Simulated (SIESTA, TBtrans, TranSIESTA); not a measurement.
# 13 atomic layers of ZnSe(001), Se-terminated, between Fe(100) leads: electron transport, part 4 of 4

Aim: the magnetoresistance of 13 atomic layers of ZnSe(001), Se-terminated, between Fe(100) leads. The current runs along the third cell vector; the first and last atoms are layers of the leads.

SIESTA 5.4.2, TranSIESTA 5.4.2 and TBtrans 5.4.2; LDA, numerical atomic orbitals (SZP), PseudoDojo norm-conserving files converted to PSML; Green functions with half-infinite leads (the session's first sound run).

So far, conductance (G₀): step 4 (T(E) at 0 V, case parallel) 1.1e-4.

## Step 6: Self-consistent junction, 0 V, case antiparallel

This step: LDA, numerical atomic orbitals (SZP), PseudoDojo norm-conserving files converted to PSML; open system by non-equilibrium Green functions (TranSIESTA 5.4.2).

System of this step: 13 atomic layers of ZnSe(001), Se-terminated, between Fe(100) leads, antiparallel. The cell holds 47 atoms: 34 Fe, 7 Se and 6 Zn. Its edges and angles: a = 4.002 Å, b = 4.002 Å, c = 43.396 Å, α = 90.0°, β = 90.0°, γ = 90.0°. Regions: left electrode layer, 12 atoms (12 Fe); scattering region, 23 atoms (10 Fe, 7 Se and 6 Zn); right electrode layer, 12 atoms (12 Fe). The structure's axis is c.

Changed here: antiparallel.

The input, DEV.fdf:

```
SystemLabel DEV
NumberOfAtoms 47
NumberOfSpecies 3
%block ChemicalSpeciesLabel
  1 26 Fe
  2 34 Se
  3 30 Zn
%endblock ChemicalSpeciesLabel
LatticeConstant 1.0 Ang
%block LatticeVectors
  4.002224 0.000000 0.000000
  0.000000 4.002224 0.000000
  0.000000 0.000000 43.395970
%endblock LatticeVectors
AtomicCoordinatesFormat Ang
%block AtomicCoordinatesAndAtomicSpecies
  0.000000 0.000000 0.707500 1
  2.001112 2.001112 0.707500 1
  2.001112 0.000000 2.122500 1
  0.000000 2.001112 2.122500 1
  0.000000 0.000000 3.537500 1
  2.001112 2.001112 3.537500 1
  2.001112 0.000000 4.952500 1
  0.000000 2.001112 4.952500 1
  0.000000 0.000000 6.367500 1
  2.001112 2.001112 6.367500 1
  2.001112 0.000000 7.782500 1
  0.000000 2.001112 7.782500 1
  0.000000 0.000000 9.197500 1
  2.001112 2.001112 9.197500 1
  2.001112 0.000000 10.612500 1
  0.000000 2.001112 10.612500 1
  0.000000 0.000000 12.272485 2
  2.001112 0.000000 13.725485 3
  2.001112 2.001112 15.178485 2
  0.000000 2.001112 16.631485 3
  0.000000 0.000000 18.084485 2
  2.001112 0.000000 19.537485 3
  2.001112 2.001112 20.990485 2
  0.000000 2.001112 22.443485 3
  0.000000 0.000000 23.896485 2
  2.001112 0.000000 25.349485 3
  2.001112 2.001112 26.802485 2
  0.000000 2.001112 28.255485 3
  0.000000 0.000000 29.708485 2
  2.001112 0.000000 31.368470 1
  0.000000 2.001112 31.368470 1
  0.000000 0.000000 32.783470 1
  2.001112 2.001112 32.783470 1
  2.001112 0.000000 34.198470 1
  0.000000 2.001112 34.198470 1
  0.000000 0.000000 35.613470 1
  2.001112 2.001112 35.613470 1
  2.001112 0.000000 37.028470 1
  0.000000 2.001112 37.028470 1
  0.000000 0.000000 38.443470 1
  2.001112 2.001112 38.443470 1
  2.001112 0.000000 39.858470 1
  0.000000 2.001112 39.858470 1
  0.000000 0.000000 41.273470 1
  2.001112 2.001112 41.273470 1
  2.001112 0.000000 42.688470 1
  0.000000 2.001112 42.688470 1
%endblock AtomicCoordinatesAndAtomicSpecies
%block DM.InitSpin
  1 2.50
  2 2.50
  3 2.50
  4 2.50
  5 2.50
  6 2.50
  7 2.50
  8 2.50
  9 2.50
  10 2.50
  11 2.50
  12 2.50
  13 2.50
  14 2.50
  15 2.50
  16 2.50
  30 -2.50
  31 -2.50
  32 -2.50
  33 -2.50
  34 -2.50
  35 -2.50
  36 -2.50
  37 -2.50
  38 -2.50
  39 -2.50
  40 -2.50
  41 -2.50
  42 -2.50
  43 -2.50
  44 -2.50
  45 -2.50
  46 -2.50
  47 -2.50
%endblock DM.InitSpin
XC.Functional LDA
XC.Authors PW92
PAO.BasisSize SZP
PAO.EnergyShift 0.01 Ry
PAO.SplitNorm 0.15
Mesh.Cutoff 300 Ry
ElectronicTemperature 300 K
Spin polarized
MaxSCFIterations 200
SCF.MustConverge true
SCF.DM.Tolerance 0.002
SCF.H.Tolerance 0.03 eV
TS.SCF.DM.Tolerance 0.0001
TS.SCF.H.Tolerance 2.205e-04 Ry
SCF.Mixer.Method Pulay
SCF.Mixer.Weight 0.05
SCF.Mixer.History 10
WriteMullikenPop 1
%block kgrid.MonkhorstPack
  6 0 0 0.0
  0 6 0 0.0
  0 0 2 0.0
%endblock kgrid.MonkhorstPack
%block TS.Elecs
  Left
  Right
%endblock TS.Elecs
%block TS.Elec.Left
  HS ELEC.TSHS
  DM-init bulk
  chemical-potential Left
  semi-inf-direction -A3
  electrode-position 1
  bulk true
  Eta 0.0001 eV
  Out-of-core true
  tbt.Out-of-core false
%endblock TS.Elec.Left
%block TS.Elec.Right
  HS ELECR.TSHS
  DM-init bulk
  chemical-potential Right
  semi-inf-direction +A3
  electrode-position end -1
  bulk true
  Eta 0.0001 eV
  Out-of-core true
  tbt.Out-of-core false
%endblock TS.Elec.Right
%block TS.ChemPots
  Left
  Right
%endblock TS.ChemPots
%block TS.ChemPot.Left
  mu V/2
  contour.eq
    begin
      C-Left
      T-Left
    end
%endblock TS.ChemPot.Left
%block TS.Contour.C-Left
  part circle
  from -150.0 eV + V/2 to -10 kT + V/2
  points 40
  method g-legendre
%endblock TS.Contour.C-Left
%block TS.Contour.T-Left
  part tail
  from prev to inf
  points 10
  method g-fermi
%endblock TS.Contour.T-Left
%block TS.ChemPot.Right
  mu -V/2
  contour.eq
    begin
      C-Right
      T-Right
    end
%endblock TS.ChemPot.Right
%block TS.Contour.C-Right
  part circle
  from -150.0 eV - V/2 to -10 kT - V/2
  points 40
  method g-legendre
%endblock TS.Contour.C-Right
%block TS.Contour.T-Right
  part tail
  from prev to inf
  points 10
  method g-fermi
%endblock TS.Contour.T-Right
TS.Elecs.Neglect.Principal true
TS.Contours.Eq.Pole 2.5 eV
%block TS.Contours.nEq
  neq
%endblock TS.Contours.nEq
%block TS.Contour.nEq.neq
  part line
  from -|V|/2 - 5 kT to |V|/2 + 5 kT
  delta 0.02 eV
  method mid-rule
%endblock TS.Contour.nEq.neq
Diag.ParallelOverK true
SaveElectrostaticPotential true
DM.UseSaveDM true
SolutionMethod transiesta
TS.Voltage 0 eV
TS.SCF.dQ.Converge false
TS.Contours.nEq.Eta 0.005 eV
```

Run with:

```console
> OMP_NUM_THREADS=1 mpirun -n 4 siesta DEV.fdf > antiparallel.scf0.out
```

The program printed:

```text
[...]
initatomlists: Number of atoms, orbitals, and projectors:     47   618   846
siesta: k-grid: Number of k-points = 46
ts: Voltage                                         =    0.0000 Volts
Attempting to read DM, EDM from TSDE file... Failed...
Attempting to read DM from file... Failed...
InitMesh: MESH = 48 x 48 x 480 = 1105920
[...]
iscf     Eharris(eV)        E_KS(eV)     FreeEng(eV)     dDmax    Ef(eV) dHmax(eV)
[...]
ts-scf:   16  -205909.122678  -205909.157087  -205909.157087  0.000192 -4.300577  0.010968
ts-q:   391.083   191.067     0.961   191.067     0.935  0.459E-01 -0.407E+01
ts-scf:   17  -205909.142511  -205909.149921  -205909.149921  0.000094 -4.300577  0.008427
ts-q:   391.082   191.067     0.961   191.067     0.935  0.456E-01 -0.408E+01
ts-scf:   18  -205909.147753  -205909.149028  -205909.149028  0.000177 -4.300577  0.015329
ts-q:   391.083   191.067     0.961   191.067     0.935  0.460E-01 -0.408E+01
ts-scf:   19  -205909.159118  -205909.153861  -205909.153861  0.000120 -4.300577  0.005960
[...]
Total charge                  [Q]  :    385.98151    390.06443    776.04595
Excess charge                [dQ]  :  4.59454E-02
siesta:         Total = -172989.924901
siesta:         Fermi =      -4.300577
Job completed
```

The job ended after 27 min (4 MPI ranks of Arm Neoverse V1, shared host; peak memory 1.5 GiB).

Numbers from this step:

| Item | Value |
| --- | --- |
| orbitals | 618 |
| excess charge of the open region | 0.0459 e |

Mulliken moment by element, in μB:

| element | atoms | mean | spread (r.m.s.) | least | largest |
| --- | --- | --- | --- | --- | --- |
| Fe | 34 | -0.12 | 2.19 | -2.71 | 2.71 |
| Se | 7 | 0.00 | 0.02 | -0.03 | 0.03 |
| Zn | 6 | 0.00 | 0.01 | -0.02 | 0.02 |

The atoms farthest from the mean of their element:

| atom | x, y, z (Å) | Mulliken moment (μB) |
| --- | --- | --- |
| Fe15 | 2.00, 0.00, 10.61 | 2.71 |
| Fe16 | 0.00, 2.00, 10.61 | 2.67 |
| Fe31 | 0.00, 2.00, 31.37 | -2.71 |
| Fe30 | 2.00, 0.00, 31.37 | -2.67 |
| Fe14 | 2.00, 2.00, 9.20 | 2.27 |
| Fe12 | 0.00, 2.00, 7.78 | 2.12 |
| Fe11 | 2.00, 0.00, 7.78 | 2.12 |
| Fe13 | 0.00, 0.00, 9.20 | 2.12 |

The open region is not held to a fixed charge; it ends 0.046 electron over neutrality, which can shift levels.

## Step 7: T(E) at 0 V, case antiparallel

This step: LDA, numerical atomic orbitals (SZP), PseudoDojo norm-conserving files converted to PSML; open system by non-equilibrium Green functions (TBtrans 5.4.2).

The input, TBT.fdf:

```
TS.Voltage 0 eV
%block TBT.k
  8 0 0 0.0
  0 8 0 0.0
  0 0 1 0.0
%endblock TBT.k
%block TBT.Contour.line
  from -1.02 eV to 1.02 eV
  delta 0.04 eV
  method mid-rule
%endblock TBT.Contour.line
TBT.T.Bulk true
TBT.DOS.Gf true
TBT.T.Eig 3
TBT.Elecs.Eta 0.0001 eV
%include DEV.fdf
```

Run with:

```console
> OMP_NUM_THREADS=1 mpirun -n 4 tbtrans TBT.fdf > antiparallel.tbt0.out
```

The program printed:

```text
[set-up: chosen lines alone; mixer, timer, moment and ruler lines and repeats of a warning are left out throughout]
                           *  WELCOME TO TBtrans  *
reinit: Reading from file TBT.fdf
reinit: System Label: DEV
tbt: Number of transport k-points = 34
tbt: Electronic temperature (reference)             =  300.0000 K
tbt: No applied bias
tbt:           >> Electrodes <<
tbt: >> Left
tbt:   Chemical shift                               =    0.000000 eV
tbt:   Electronic temperature                       =  300.000000 K
[...]
Right principal cell is perfect!
Region (23): [A]-device
  [ 13 -- 35 ]
  [ 1 -- 12 ]
  [ 13 -- 18 ]
  [ 36 -- 47 ]
  [ 29 -- 35 ]
Region (5): [TRI] device region
tbt: [memory] sum of electrode and sparse: 13.324 MB
tbt: Estimated file size of DEV.TBT_UP.nc: 4.136 MB
[...]
Currents (ensure entire Fermi function window):
Left -> Right, V [V] / I [A]:  0.00000     V /  0.00000     A
Left -> Right, V [V] / P [W]:  0.00000     V /  0.00000     W
[...]
tbt: Estimated file size of DEV.TBT_DN.nc: 4.136 MB
[...]
Currents (ensure entire Fermi function window):
Left -> Right, V [V] / I [A]:  0.00000     V /  0.00000     A
Left -> Right, V [V] / P [W]:  0.00000     V /  0.00000     W
```

Elapsed: 6.1 min, on 4 MPI ranks; peak memory 0.28 GiB.

This step gave:

| Quantity | Value |
| --- | --- |
| transmission of spin up | 4.01e-5 |
| transmission of spin down | 3.87e-5 |
| conductance | 4.19e-5 G₀ |
| conductance per area | 2.03e10 S/m² |

Each spin. Table of transmission by energy, zero at the Fermi level:

| energy (eV) | up | down |
| --- | --- | --- |
| -1.000 | 5.1e-5 | 5.1e-5 |
| -0.920 | 6.8e-5 | 6.7e-5 |
| -0.880 | 7.1e-5 | 7.0e-5 |
| -0.800 | 9.8e-5 | 9.7e-5 |
| -0.720 | 2.0e-4 | 2.0e-4 |
| -0.640 | 1.1e-4 | 1.1e-4 |
| -0.600 | 9.1e-5 | 9.2e-5 |
| -0.520 | 5.8e-5 | 6.4e-5 |
| -0.440 | 5.9e-5 | 5.8e-5 |
| -0.360 | 9.1e-5 | 8.8e-5 |
| -0.320 | 1.7e-4 | 1.4e-4 |
| -0.240 | 3.2e-4 | 3.3e-4 |
| -0.160 | 1.9e-5 | 2.0e-5 |
| -0.120 | 1.8e-5 | 1.8e-5 |
| -0.040 | 5.0e-5 | 2.7e-5 |
| 0.000 | 4.0e-5 | 3.9e-5 |
| 0.040 | 4.7e-5 | 4.5e-5 |
| 0.120 | 5.6e-5 | 5.6e-5 |
| 0.160 | 1.1e-4 | 1.0e-4 |
| 0.240 | 5.0e-4 | 4.7e-4 |
| 0.280 | 6.2e-4 | 6.9e-4 |
| 0.320 | 1.9e-4 | 2.0e-4 |
| 0.360 | 1.6e-4 | 1.4e-4 |
| 0.440 | 2.2e-4 | 1.8e-4 |
| 0.520 | 2.1e-4 | 1.3e-4 |
| 0.600 | 5.1e-5 | 5.1e-5 |
| 0.640 | 5.9e-5 | 6.2e-5 |
| 0.720 | 0.00136 | 0.00109 |
| 0.760 | 0.00179 | 0.00181 |
| 0.800 | 0.00157 | 0.00161 |
| 0.880 | 0.00200 | 0.00198 |
| 0.920 | 0.00237 | 0.00241 |
| 1.000 | 0.00264 | 0.00276 |

The conductance is 4.2e-5 G0, 0.37 times that of the case parallel. The largest eigenchannels at the Fermi level pass 3.9e-5 and 3.8e-5 (means over the transverse mesh). Per area that is a resistance of 49.4 Ω µm².

## Step 8: Magnetoresistance

This step: magnetoresistance from the two alignments (SIESTA post-processed).

The two alignments give the magnetoresistance, (G parallel − G antiparallel) / G antiparallel.

This step gave:

```
conductance, parallel     : 1.12e-4 G₀
conductance, antiparallel : 4.19e-5 G₀
magnetoresistance         : 167.3 %
```

## Step 9: Outcome

| Item | Value |
| --- | --- |
| conductance, parallel | 1.1e-4 G₀ |
| conductance, antiparallel | 4.2e-5 G₀ |
| magnetoresistance | 167 % |

What this shows: Turning one lead's moments takes the conductance from 1.1e-4 to 4.2e-5 G0, a magnetoresistance of (1.12e-4 − 4.19e-5) / 4.19e-5 = 167 %. In the case parallel the junction passes 0.0040 % of what the lead's channels allow, which is tunnelling. Its spin polarisation (up − down)/(up + down) at the Fermi level is 90 %, and it runs from 44 to 94 % within 0.08 eV. The geometry stands as built, unrelaxed. In the case parallel T(E), summed over spins, doesn't run one way near the Fermi level; it lies from 2.0e-4 to 3.1e-4 within 0.08 eV. The transverse mesh and the energy step were not refined, so the conductance is not shown to be converged. TranSIESTA warns that the electrodes have fewer than the 20 k-points along the current that it recommends. The barrier is strained to the lead's lattice, with one termination and registry; semilocal functionals give it too small a gap. Moments are collinear throughout. Of the session's 8 records, 1 is not shown: repeated electrode runs and relaxations, cycles of the same form as earlier ones, some side tests of settings, or summaries that rest on unsound runs.

[Logs are printed without paths, hosts, clocks, repeated set-up lines and the standing remarks that a program may print on its own settings, such as how far it seeks lower states.]

[Hosts, paths, dates, database ids (printed as entryN), source tags and the programs' standing remarks are cut or masked in the printed files.]

[The hand estimate by Mott's formula is printed only where it lies within 25 % of the full integral.]
